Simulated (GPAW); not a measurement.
Entries from a set of simulations; values are calculated unless marked as measured.

```json
{"subject": "STM contrast on HfGe2As4 monolayer", "lattice_ang": [[3.8736, -0.0, 0.0], [-1.9368, 3.3546, 0.0], [0.0, 0.0, 26.2016]], "atoms": [["As", 0.0, 0.0, 0.3053], ["Ge", 0.3333, 0.6667, 0.3481], ["As", 0.3333, 0.6667, 0.4418], ["Hf", 0.0, 1.0, 0.5], ["As", 0.3333, 0.6667, 0.5582], ["Ge", 0.3333, 0.6667, 0.6519], ["As", 0.0, 0.0, 0.6947]], "method": "GPAW, PAW setups; slab in vacuum (and 1 further level or step)", "program": "GPAW 26.7.0", "settings_of_one_run": "mode pw, cutoff 400 eV, PBE, k mesh (9, 9), fermi-dirac smearing, smearing width 0.05 eV, nbands 200, dipole on, probe 5.8 Å, height 4 Å, vac 8 Å, STM (-0.5, 0.5) V", "cost": "2 runs, 33 min in all on 1 thread of Arm Neoverse V2, shared host (the runs of this entry)", "notes": "The layer’s cell and atoms come from the relaxation; spin-orbit coupling and temperature are left out.", "results": {"work_function_both_faces": "5.00 eV", "dipole_along_the_normal": "0.0011 e Å, near the numerical noise", "corrugation_at_minus_0p5_v": "0.281 Å", "corrugation_at_0p5_v": "0.726 Å"}}
```

[Logs are printed without paths, hosts, clocks, repeated set-up lines and the standing remarks that a program may print on its own settings, such as how far it seeks lower states.]

[Hosts, paths, dates, database ids (printed as entryN), source tags and the programs' standing remarks are cut or masked in the printed files.]
